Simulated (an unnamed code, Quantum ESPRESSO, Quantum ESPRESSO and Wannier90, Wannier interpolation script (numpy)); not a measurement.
# free-standing square Ru monolayer, spacing 3.069 A: anomalous Hall and Nernst conductivities from Wannier functions

Aim: the intrinsic anomalous Hall and Nernst conductivities of free-standing square Ru monolayer, spacing 3.069 A, and how far they are converged.

Method: PBE, plane waves, spinors with spin–orbit coupling; Wannier interpolation, in Quantum ESPRESSO and Wannier90.

**1. The structure**

The cell holds 1 atom: 1 Ru. Its edges and angles: a = 3.069 Å, b = 3.069 Å, c = 14.000 Å, α = 90.0°, β = 90.0°, γ = 90.0°. model lattice. Vacuum lies along c.

 

**2. Self-consistent run**

Without spin–orbit coupling the anomalous Hall conductivity of a collinear magnet vanishes, so the run uses two-component states. It also sets the energy scale for the windows of the Wannier step. With the coupling on, the direction of the moments lowers the symmetry and decides which components may be finite.

Starting order: parallel moments, majority spin along (0.00, 0.00, 1.00).

The input, scf.in:

```
&control
  calculation = 'scf', prefix = 'w', outdir = './tmp', pseudo_dir = './pseudo'
/
&system
  ibrav = 0, nat = 1, ntyp = 1
  ecutwfc = 71
  occupations = 'smearing', smearing = 'mv', degauss = 0.009996
  nbnd = 29
  noncolin = .true., lspinorb = .true.
  starting_magnetization(1) = 0.141, angle1(1) = 0.0000, angle2(1) = 0.0000
/
&electrons
  conv_thr = 1e-09, mixing_beta = 0.4, mixing_mode = 'plain', electron_maxstep = 100
/
CELL_PARAMETERS angstrom
 3.06900000 0.00000000 0.00000000
 0.00000000 3.06900000 0.00000000
 0.00000000 0.00000000 14.00000000
ATOMIC_SPECIES
 Ru 1.0 Ru.upf
ATOMIC_POSITIONS crystal
 Ru 0.00000000 0.00000000 0.50000000
K_POINTS automatic
 5 5 1 0 0 0
```

On the command line:

```bash
$ OMP_NUM_THREADS=1 mpirun -n 2 pw.x -nk 2 -in scf.in > scf.out
```

Output:

```text
[excerpt: banner, timings and solver notes left out]
Program PWSCF v.7.5 starts
     bravais-lattice index     =            0
     lattice parameter (alat)  =       5.7996  a.u.
     unit-cell volume          =     889.8533 (a.u.)^3
     number of atoms/cell      =            1
     number of atomic types    =            1
     number of electrons       =        16.00
     number of Kohn-Sham states=           29
     kinetic-energy cutoff     =      71.0000  Ry
     charge density cutoff     =     284.0000  Ry
     scf convergence threshold =      1.0E-09
     mixing beta               =       0.4000
     number of iterations used =            8  plain     mixing
     Exchange-correlation= PBE
                           (   1   4   3   4   0   0   0)
     Noncollinear calculation with spin-orbit
     celldm(1)=   5.799569  celldm(2)=   0.000000  celldm(3)=   0.000000
     celldm(4)=   0.000000  celldm(5)=   0.000000  celldm(6)=   0.000000
     crystal axes: (cart. coord. in units of alat)
               a(1) = (   1.000000   0.000000   0.000000 )
               a(2) = (   0.000000   1.000000   0.000000 )
               a(3) = (   0.000000   0.000000   4.561746 )
     reciprocal axes: (cart. coord. in units 2 pi/alat)
               b(1) = (  1.000000  0.000000  0.000000 )
[... cut ...]
     estimated scf accuracy    <       0.00000006 Ry
     total magnetization       =     0.00     0.00     2.39 Bohr mag/cell
     absolute magnetization    =     2.47 Bohr mag/cell
     iteration #100     ecut=    71.00 Ry     beta= 0.40
     total energy              =    -201.85438125 Ry
     estimated scf accuracy    <       0.00000005 Ry
     total magnetization       =     0.00     0.00     2.39 Bohr mag/cell
     absolute magnetization    =     2.47 Bohr mag/cell
     End of self-consistent calculation
     convergence NOT achieved after 100 iterations: stopping
     XML data file, charge density
     Called by init_run:
     Called by electrons:
     Called by c_bands:
     Called by *egterg:
     Called by h_psi:
                                        0.00s GPU  (    1677 calls)
     General routines
     Parallel routines
=------------------------------------------------------------------------------=
   JOB DONE.
=------------------------------------------------------------------------------=
=------------------------------------------------------------------------------=
   JOB DONE.
=------------------------------------------------------------------------------=
```

The job ended after 3.2 min (2 MPI ranks of Intel Xeon 6975P-C (Granite Rapids), shared host).

The run stopped without converging, so none of its numbers is a property of the system.

**3. Results**

* Hall conductivities: none obtained

What this shows: The self-consistent run didn't converge, so no Wannier model was built.

[Logs and program files are shortened in this print: banners, set-up blocks, solver, clock and traceback lines can be left out without a mark of their own.]

[Logs are printed without paths, hosts, clocks, repeated set-up lines and the standing remarks that a program may print on its own settings, such as how far it seeks lower states.]

[Hosts, paths, dates, database ids (printed as entryN), source tags and the programs' standing remarks are cut or masked in the printed files.]

[Where a cell is said to come from a database of computed structures, the database is the Materials Project.]

[Lattice constants of own cells that a recipe calls measured were typed without a cited source.]
